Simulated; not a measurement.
# LaC2 (I4/mmm): electron–phonon coupling and resistivity

Question: is the lattice of LaC2 (I4/mmm) stable, and if so, what are its coupling constant and resistivity?

Main program and level: unnamed code; DFT PBEsol, scalar-relativistic, plane waves, PAW.

Most raw output is cut from this account.

## Step 1: Starting point

It takes space group I4/mmm (No. 139, tetragonal). The conventional cell has a = 3.934 Å, b = 3.934 Å, c = 6.572 Å, α = 90.00°, β = 90.00°, γ = 90.00°. La has 10 C at 2.65 to 2.85 Å nearest. Nearest to C lie 1 C at 1.27 Å and 5 La at 2.65 to 2.85 Å. Farther neighbours are not listed.

Coordinates:

```cif
data_structure
_symmetry_space_group_name_H-M 'I4/mmm'
_symmetry_Int_Tables_number 139
_cell_length_a 3.9340
_cell_length_b 3.9340
_cell_length_c 6.5720
_cell_angle_alpha 90.000
_cell_angle_beta 90.000
_cell_angle_gamma 90.000
_cell_volume 101.71
loop_
_atom_site_label
_atom_site_type_symbol
_atom_site_symmetry_multiplicity
_atom_site_Wyckoff_symbol
_atom_site_fract_x
_atom_site_fract_y
_atom_site_fract_z
_atom_site_occupancy
La1 La 2 a 0.00000 0.00000 0.00000 1
C1 C 4 e 0.00000 0.00000 0.40300 1
```

## Step 2: Rough relaxation

Large forces or a large pressure at the start call for a first relaxation with loose thresholds.

File input.yaml:

```yaml
crystal:
  lattice:
    - [-1.967, 1.967, 3.286]
    - [1.967, -1.967, 3.286]
    - [1.967, 1.967, -3.286]
  atoms:
    - { symbol: La, position: [0.0, 0.0, 0.0] }
    - { symbol: C, position: [0.403, 0.403, 0.0] }
    - { symbol: C, position: [0.597, 0.597, 0.0] }
kpoints:
  mp_grid: { grid: [8, 8, 8] }
hamiltonian:
  xc: pbesol
scf:
  occupations: { method: gaussian, width: 0.1 }
output:
  forces: true
  stress: true
  eigenvalues: true
relax:
  adjacent_minimum: "off"
  f_tol: 0.05
  max_steps: 80
  cell: { stress_tol: 0.5 }
```

Command:

```bash
> dft run input.yaml --threads 8 --pin off --max-ram 16384MiB --backend cpu --events-out ev --progress --plain --runs-dir out
```

Elapsed: 2.1 s, on 8 threads of Arm Neoverse V2, shared host; peak memory 0.42 GiB; 13 s of CPU time.

Relaxation path:

| step | energy less that of the first step (eV) | largest force component (eV/Å) | pressure (GPa) | volume (Å³) |
| --- | --- | --- | --- | --- |
| 1 | 0.0000 | 1.2803 | -1.14 | 50.86 |
| 2 | 0.0644 | 0.0866 | 9.35 | 45.93 |
| 3 | -0.0256 | 0.1254 | -0.12 | 49.59 |
| 4 | -0.0260 | 0.0095 | 0.02 | 49.46 |
| 5* | -0.0244 | 0.0110 | -0.03 | 49.46 |

Relaxation steps marked * repeat the geometry before them on a plane-wave basis chosen anew for their cell, so energy and pressure can jump there. Relaxation step 2 was tried and not accepted.

Forces are held to the 16 operations that the run works with; a distortion that breaks them can't arise in this run.

```
conventional cell, symmetrised  before  after  change
                         a (Å)   3.934  3.892  -1.1 %
                         b (Å)   3.934  3.892  -1.1 %
                         c (Å)   6.572  6.529  -0.7 %
              volume (Å³/atom)   16.95  16.49  -2.7 %
```

The atoms that moved most (Å, as changes of fractional coordinates times the final cell):

```
atom     dx     dy      dz  length
  C3  0.000  0.000   0.014   0.014
  C2  0.000  0.000  -0.014   0.014
```

The relaxed structure:

```xyz
3
Lattice="-1.9462 1.9462 3.2646 1.9462 -1.9462 3.2646 1.9462 1.9462 -3.2646" Properties=species:S:1:pos:R:3 pbc="T T T"
La    0.0000    0.0000    0.0000
C     0.0000    0.0000    2.6177
C     0.0000    0.0000    3.9115
```

Numbers from this step:

- pressure: -0.02826 GPa
- volume per atom: 16.49 Å³
- metallic on mesh: yes
- gap on the k-mesh: 0 eV

The largest force is now 0.011 eV/Å and the largest stress component 0.039 GPa.

## Step 3: Relaxing cell and atoms

The structure is brought to rest under this functional.

input.yaml, the sections that differ from step 2:

```yaml
crystal:
  lattice:
    - [-1.9461602415, 1.9461602415, 3.2645807039]
    - [1.9461602415, -1.9461602415, 3.2645807039]
    - [1.9461602415, 1.9461602415, -3.2645807039]
  atoms:
    - { symbol: La, position: [0.0, 0.0, 0.0] }
    - { symbol: C, position: [0.4009236796, 0.4009236796, 0.0] }
    - { symbol: C, position: [0.5990763204, 0.5990763204, 0.0] }
kpoints:
  mp_grid: { grid: [10, 10, 10] }
relax:
  adjacent_minimum: "off"
  f_tol: 0.005
  max_steps: 80
  cell: { stress_tol: 0.05 }
# hamiltonian, scf, output: as in step 2
```

The job ended after 2.9 s (8 threads; peak memory 0.45 GiB; 19 s of CPU time).

Little changed from the start: no atom moved by 0.005 Å and no cell edge by 0.1 %.

Numbers from this step:

```
pressure        : 0.001842 GPa
volume per atom : 16.48 Å³
```

The largest force is now 0.0020 eV/Å and the largest stress component 0.0080 GPa.

## Step 4: Tight relaxation

Residual forces and stress shift phonon frequencies, so the cell is relaxed again, with tight thresholds and the mesh and smearing of this input.

File input.yaml:

```yaml
crystal:
  lattice:
    - [-1.9449940157, 1.9449940157, 3.2663983644]
    - [1.9449940157, -1.9449940157, 3.2663983644]
    - [1.9449940157, 1.9449940157, -3.2663983644]
  atoms:
    - { symbol: La, position: [0.0, 0.0, 0.0] }
    - { symbol: C, position: [0.4009543691, 0.4009543691, 0.0] }
    - { symbol: C, position: [0.5990456309, 0.5990456309, 0.0] }
kpoints:
  mp_grid: { grid: [9, 9, 9] }
hamiltonian:
  xc: pbesol
scf:
  occupations: { method: methfessel_paxton, width: 0.2 }
output:
  forces: true
  stress: true
  eigenvalues: true
relax:
  adjacent_minimum: "off"
  f_tol: 0.001
  max_steps: 60
  cell: { stress_tol: 0.01 }
```

The job ended after 3.6 s (8 threads; peak memory 0.45 GiB; 23 s of CPU time).

Little changed from the start: no atom moved by 0.005 Å and no cell edge by 0.1 %.

This step gave:

```
pressure : -6.06e-5 GPa
```

The largest force is now zero by symmetry and the largest stress component 5.9e-4 GPa, small enough for phonons.

## Step 5: Lattice stability: q 2×2×2, k 6×6×6

Couplings are defined for a stable lattice alone, so phonons come first.

File input.yaml:

```yaml
crystal:
  lattice:
    - [-1.9458893432, 1.9458893432, 3.264882709]
    - [1.9458893432, -1.9458893432, 3.264882709]
    - [1.9458893432, 1.9458893432, -3.264882709]
  atoms:
    - { symbol: La, position: [0.0, 0.0, 0.0] }
    - { symbol: C, position: [0.4009399493, 0.4009399493, 0.0] }
    - { symbol: C, position: [0.5990600507, 0.5990600507, 0.0] }
kpoints:
  mp_grid: { grid: [6, 6, 6] }
hamiltonian:
  xc: pbesol
scf:
  occupations: { method: methfessel_paxton, width: 0.2 }
output:
  eigenvalues: true
phonons:
  method: dfpt
  qmesh: [2, 2, 2]
  temperatures: { t_max: 1000, t_step: 50 }
  qpath:
    path:
      - [[0.0, 0.0, 0.0], [0.0, 0.0, 0.5], [0.25, 0.25, 0.25], [0.0, 0.5, 0.0], [0.0, 0.0, 0.0], [0.5, 0.5, -0.5], [0.33880576, 0.66119424, -0.33880576]]
      - [[-0.33880576, 0.33880576, 0.33880576], [0.0, 0.0, 0.0]]
      - [[0.0, 0.0, 0.5], [-0.17761151, 0.17761151, 0.5]]
      - [[0.5, 0.5, -0.17761151], [0.5, 0.5, -0.5]]
    npoints: 10
```

Run time: 9.8 s. Hardware: 8 threads; peak memory 0.56 GiB.

Numbers from this step:

- zero point energy: 0.2118 eV/cell
- share of imaginary modes in the plain interpolation between solved wavevectors: 0.0073
- highest frequency, solved or plainly interpolated: 1641 cm⁻¹

Solved on the 2×2×2 mesh alone; all other wavevectors are interpolated. Phonon branches along the path, in cm⁻¹:

| point | branch 1 | branch 2 | branch 3 | branch 4 | branch 5 | branch 6 | branch 7 | branch 8 | branch 9 |
| --- | --- | --- | --- | --- | --- | --- | --- | --- | --- |
| Γ | 0 | 0 | 0 | 285 | 285 | 337 | 344 | 344 | 1641 |
| halfway | -33 | 64 | 107 | 273 | 283 | 294 | 355 | 370 | 1622 |
| X | 82 | 101 | 130 | 258 | 300 | 310 | 320 | 345 | 1611 |
| halfway | 106 | 116 | 126 | 265 | 296 | 313 | 339 | 359 | 1601 |
| P | 117 | 117 | 132 | 282 | 282 | 326 | 326 | 399 | 1590 |
| halfway | 103 | 105 | 131 | 284 | 296 | 325 | 326 | 386 | 1582 |
| N | 87 | 88 | 128 | 287 | 309 | 322 | 325 | 376 | 1573 |
| halfway | 61 | 71 | 90 | 281 | 297 | 306 | 337 | 378 | 1608 |
| Γ | 0 | 0 | 0 | 285 | 285 | 337 | 344 | 344 | 1641 |
| halfway | 46 | 46 | 121 | 269 | 269 | 307 | 307 | 394 | 1572 |
| M | 82 | 82 | 107 | 244 | 244 | 269 | 269 | 292 | 1542 |
| halfway | 86 | 90 | 98 | 231 | 261 | 269 | 279 | 312 | 1548 |
| S | 62 | 92 | 100 | 217 | 270 | 299 | 300 | 349 | 1567 |
| jump to S0 | 62 | 92 | 100 | 217 | 270 | 299 | 300 | 349 | 1567 |
| halfway | -61 | 73 | 92 | 258 | 278 | 306 | 346 | 384 | 1617 |
| Γ | 0 | 0 | 0 | 285 | 285 | 337 | 344 | 344 | 1641 |
| jump to X | 82 | 101 | 130 | 258 | 300 | 310 | 320 | 345 | 1611 |
| halfway | 79 | 106 | 125 | 258 | 297 | 301 | 309 | 355 | 1605 |
| R | 73 | 112 | 112 | 261 | 262 | 301 | 303 | 357 | 1589 |
| jump to G | 73 | 112 | 112 | 261 | 262 | 301 | 303 | 357 | 1589 |
| halfway | 89 | 91 | 98 | 231 | 268 | 271 | 286 | 325 | 1555 |
| M | 82 | 82 | 107 | 244 | 244 | 269 | 269 | 292 | 1542 |

Lowest modes at the softest wavevector of the mesh. Modes at q = (0.500, 0.500, 0.500), with each element's share of the kinetic energy:

```csv
mode,frequency (cm⁻¹),La %,C %
1,82.5,94,6
2,82.5,94,6
3,107.0,95,5
4,243.7,0,100
5,243.7,0,100
6,269.2,6,94
```

Displacements in mode 1 (82.5 cm⁻¹), the largest set to 1, in the home cell:
```
La1  1.00  0.00  0.00
C2  -0.61  0.00  0.00
C3  -0.61  0.00  0.00
```

Displacements in mode 6 (269.2 cm⁻¹), the largest set to 1, in the home cell:
```
La1  0.00 -0.11  0.00
C2   0.00 -1.00  0.00
C3   0.00 -1.00  0.00
```

Among the solved wavevectors the lowest mode, translations apart, is 82.5 cm⁻¹, so these are real on this k mesh.

## Step 6: Resistivity: q 2×2×2, k 6×6×6, scattering 12×12×12

A first run on coarse meshes.

input.yaml, as its differences from that of step 5:

```diff
@@ -28 +28,6 @@
     npoints: 10
+  electrical_resistivity:
+    mesh: [12, 12, 12]
+    temperatures: [20.0, 50.0, 80.0, 100.0, 150.0, 200.0, 273.0, 300.0, 400.0, 500.0, 600.0, 800.0]
+  superconductivity: { mesh: [12, 12, 12], eliashberg_equations: false }
+  electron_occupations: "off"
```

It took 12 s on 8 threads; peak memory 0.56 GiB.

The run ended with an error.

The program's message: “electrical resistivity: the mode of lowest frequency at the wavevector [0.1667, -0.1667, 0.1667] is imaginary, -60.18 cm⁻¹ (written negative): every mode at the wavevectors of the force constants' own …”

The run stops because a mode is imaginary on the scattering mesh, where no scattering rate is defined; denser k meshes, other smearings and, between solved wavevectors, finer q meshes show whether the instability is real.

## Step 7: Coupling and resistivity: q 3×3×3, k 9×9×9, scattering 12×12×12

The next rung changes the q mesh, which sets the reach of the force constants and couplings; the k mesh of the density and its response.

input.yaml, as its differences from that of step 6:

```diff
@@ -10,3 +10,3 @@
 kpoints:
-  mp_grid: { grid: [6, 6, 6] }
+  mp_grid: { grid: [9, 9, 9] }
 hamiltonian:
@@ -19,3 +19,3 @@
   method: dfpt
-  qmesh: [2, 2, 2]
+  qmesh: [3, 3, 3]
   temperatures: { t_max: 1000, t_step: 50 }
@@ -31,3 +31,2 @@
     temperatures: [20.0, 50.0, 80.0, 100.0, 150.0, 200.0, 273.0, 300.0, 400.0, 500.0, 600.0, 800.0]
-  superconductivity: { mesh: [12, 12, 12], eliashberg_equations: false }
-  electron_occupations: "off"
+  superconductivity: { mesh: [12, 12, 12] }
```

Elapsed: 4.8 min, on 8 threads; peak memory 5 GiB.

Numbers from this step:

```yaml
zero_point_energy: 0.2174 eV/cell
share_of_imaginary_modes_in_the_plain_interpolation_between_solved_wavevectors: 0
highest_frequency_solved_or_plainly_interpolated: 1654 cm⁻¹
debye_temperature_second_moment: 1093 K
resistivity_at_300_k: 17.23 μΩ cm, mean of the axes
coupling_constant_lambda: 0.4903
density_of_states_at_the_fermi_level: 0.5197 states/eV a spin and cell
log_mean_phonon_energy_omega_log: 20.89 meV
transport_coupling_constant_lambda_tr: 0.523, 0.523, 0.4666 (xx, yy, zz)
drude_plasma_energy: 5.24, 5.24, 6.269 eV (xx, yy, zz)
resistivity_times_mean_free_path: 14.62, 14.62, 10.05 × 10⁻¹⁶ Ω m² (xx, yy, zz)
second_moment_phonon_energy_omega: 41.81 meV
```

The Eliashberg function α²F has structure finer than the step of the table below, so its rows give means over 5 meV, whole bins alone (the curve runs from 0.801 to 204 meV). Peaks (meV: height): α²F 13.6: 0.310, 36.1: 0.356, 42.5: 0.592, 196.3: 0.365; α²F tr 13.6: 0.396, 36.1: 0.330, 42.5: 0.609, 196.3: 0.509.

The Eliashberg function α²F by phonon energy; means over each step:

```
phonon energy (meV)      α²F   α²F tr
                  5   0.0188  0.00947
                 10    0.113    0.120
                 15    0.167    0.204
                 20   6.5e-4   6.6e-4
                 25        0        0
                 30  0.00483  0.00367
                 35    0.240    0.227
                 40    0.309    0.322
                 45    0.322    0.327
                 50  0.00161  0.00160
                 55        0        0
                 60        0        0
                 65        0        0
                 70        0        0
                 75        0        0
                 80        0        0
                 85        0        0
                 90        0        0
                 95        0        0
                100        0        0
                105        0        0
                110        0        0
                115        0        0
                120        0        0
                125        0        0
                130        0        0
                135        0        0
                140        0        0
                145        0        0
                150        0        0
                155        0        0
                160        0        0
                165        0        0
                170        0        0
                175        0        0
                180        0        0
                185        0        0
                190        0        0
                195    0.123    0.169
                200   0.0934    0.107
```

The self-energy step met imaginary modes, so this run fell back to plain Fourier phonons and is not comparable with runs that kept it. By its own test the run is not converged in the mesh. λ = 0.490 and 17.2 μΩ cm at 300 K. The run's own test puts 37 % between its two finest meshes on the component of the resistivity at 300 K that moves most, so it is not converged. By the run's own test λ moves by 19 % between its two finest scattering meshes.

[end of part 1 of 2]

[Logs are printed without paths, hosts, clocks, repeated set-up lines and the standing remarks that a program may print on its own settings, such as how far it seeks lower states.]

[Hosts, paths, dates, database ids (printed as entryN), source tags and the programs' standing remarks are cut or masked in the printed files.]
